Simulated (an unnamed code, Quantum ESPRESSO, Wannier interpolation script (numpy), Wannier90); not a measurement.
# 2H NiF2 monolayer: Hall conductivities by two programs, part 2 of 2

The same cell of 2H NiF2 monolayer goes through two programs. Which numbers are robust?

unnamed code, and Quantum ESPRESSO with Wannier90; PBE, plane waves, spinors with spin–orbit coupling; Wannier interpolation.

So far. Step 7 (Interpolation on dense meshes): On the meshes from coarse to fine the spin Hall component z:xy at 100 K reads 0.017, 0.016 and 0.016 (hbar/e) e²/h. The value is small. Step 8 (SCF on spinors, Quantum ESPRESSO): The run ends ferromagnetic, in the typed pattern.

## 12. Interpolation on dense meshes

The same sums are made on Wannier90's model.

A script takes Wannier90's subspace and gauge as they are, with no iterations of its own, and reads the exact spin matrices. Pairs of states closer than 0.02 eV are damped in the spin and orbital sums (the key broadening serves the optics alone). Meshes are rounded to multiples of the Wannier mesh, and the results are averaged over the point group, which imposes its zeros and equalities. The cell holds 15.3 Å along the normal, vacuum included. Logs give S/cm of that cell; tables and results give the sheet's conductance, and components with a current or field along the normal have no meaning. The axis is that of the majority spin, which the programs print as a positive magnetization.

File berry.in:

```
seed = w
model = wannier90
reduce_mesh = true
fermi_energy = -3.11979
temperature = 100
threads = 4
electrons = 24
moments = 0.000 0.000 1.619  0.000 -0.000 0.163  -0.000 0.000 0.163
meshes = 65 65 1  140 140 1  210 210 1
outer_window = -26.87 25.9
frozen_window = -26.87 -0.62
broadening = 0.1
plane = -0.5 -0.5 -0.0  1 0 0  0 1 0
plane_points = 61
node_window = 0.2
node_mesh = 14
```

Started as:

```sh
$ python berry.py berry.in
```

It took 8.3 s on 4 threads of Arm Neoverse V2, shared host; peak memory 0.2 GiB.

Counting electrons on the dense mesh moves the Fermi energy by +24 meV from the typed one; the mesh and smearing of the self-consistent run and the miss of the model all enter. All sums of the script use the moved value.

The model follows the run's bands within 1.5 eV of the Fermi energy to 1.6 meV r.m.s. and 5.1 meV at worst, inside the 50 and 400 meV that were set as limits.

On the meshes from coarse to fine the Hall conductance at 100 K reads 0.057, 0.057 and 0.057 e²/h. The value is small.

On the meshes from coarse to fine the spin Hall component z:xy at 100 K reads 0.018, 0.018 and 0.018 (hbar/e) e²/h. The value is small.

## 13. The two chains compared

Potentials: norm-conserving in the unnamed code, norm-conserving in Quantum ESPRESSO (the same PseudoDojo files). Cutoffs 1070 and 1129.3 eV, self-consistent meshes 8×8×1 and 8×8×1, smearing 0.05 and 0.05 eV.

```
                                              quantity   unnamed  Quantum ESPRESSO
                          Hall conductivity, xy (e²/h)     0.054             0.057
                        Nernst conductivity, xy (nA/K)    -0.416             -0.42
                spin Hall conductivity ((hbar/e) e²/h)     0.016             0.018
miss along the path near the Fermi energy, r.m.s. (eV)  0.002178            0.0016
```

The runs together. The anomalous Hall conductivity by shift of the Fermi energy, zero at the neutral filling:

```
shift of the Fermi energy (eV)  unnamed (e²/h)  Quantum ESPRESSO (e²/h)
                         -1.50         -0.396                   -0.367
                         -1.40          0.002                    0.006
                         -1.35         -0.009                    0.004
                         -1.25         -0.263                   -0.261
                         -1.20           -0.3                   -0.306
                         -1.10         -0.219                   -0.238
                         -1.00         -0.127                   -0.135
                         -0.95         -0.099                   -0.105
                         -0.85         -0.059                   -0.063
                         -0.75         -0.031                   -0.034
                         -0.70          -0.02                   -0.023
                         -0.60         -0.017                   -0.019
                         -0.55         -0.034                   -0.034
                         -0.45         -0.197                   -0.169
                         -0.35         -0.862                   -0.892
                         -0.30         -0.169                   -0.189
                         -0.20          0.054                     0.05
                         -0.10          0.055                    0.055
                         -0.05          0.046                    0.048
                          0.00          0.054                    0.057
                          0.05          0.757                    0.761
                          0.10          0.917                    0.918
                          0.20          0.377                    0.381
                          0.30          0.138                    0.144
                          0.35          0.086                     0.09
                          0.45          0.021                    0.025
                          0.55          -0.01                   -0.006
                          0.60          0.007                    0.007
                          0.70          0.005                    0.006
                          0.75              0                        0
                          0.85              0                        0
                          0.95              0                        0
                          1.00              0                        0
                          1.10              0                        0
                          1.20              0                        0
                          1.25              0                        0
                          1.35              0                        0
                          1.40              0                        0
                          1.50              0                        0
```

## 14. Results

* Hall conductivity, xy, the unnamed code: 0.054 e²/h
* Hall conductivity, xy, Quantum ESPRESSO: 0.057 e²/h
* spin Hall conductivity, the unnamed code: 0.016 (hbar/e) e²/h
* spin Hall conductivity, Quantum ESPRESSO: 0.018 (hbar/e) e²/h

What this shows: The Hall conductivities, 0.054 and 0.057, differ by 5.3 % of the larger. At the Fermi energy the spin Hall values are small in both programs, 0.016 and 0.018. A shift of the Fermi energy by ±0.1 eV moves the largest component of the unnamed-code model between 0.046 and 0.917 e²/h, so doping, disorder or another functional can change it much. Over the scan the two curves (xy) lie furthest apart at a shift of -0.40 eV (-0.659 against -0.48), which is 19 % of the larger curve's peak; it is a single point of the scan and may be an artefact of the mesh. Both models are summed by one script on like meshes, so this tests the states and the Wannier functions, not the sum. The spin operators differ too: projected for the unnamed code, exact for Quantum ESPRESSO. The self-consistent runs give net moments of 1.99 and 1.99 μB a cell. In the results only the spin Hall component with the spin along the moments is given; where spin–orbit splittings are small, it also hangs on the damping of close pairs (0.02 eV here). Only the intrinsic part is computed; wherever there are carriers, scattering adds side-jump and skew parts of either sign. The typed magnetic state was kept; it was not shown to be the lowest, and a real sample may order otherwise. Without a Hubbard U, semilocal functionals describe the d shells of such compounds poorly.

[Logs and program files are shortened in this print: banners, set-up blocks, solver, clock and traceback lines can be left out without a mark of their own.]

[Logs are printed without paths, hosts, clocks, repeated set-up lines and the standing remarks that a program may print on its own settings, such as how far it seeks lower states.]

[Hosts, paths, dates, database ids (printed as entryN), source tags and the programs' standing remarks are cut or masked in the printed files.]

[Where a cell is said to come from a database of computed structures, the database is the Materials Project.]

[Lattice constants of own cells that a recipe calls measured were typed without a cited source.]

[This study's Quantum ESPRESSO runs used version 7.5.]
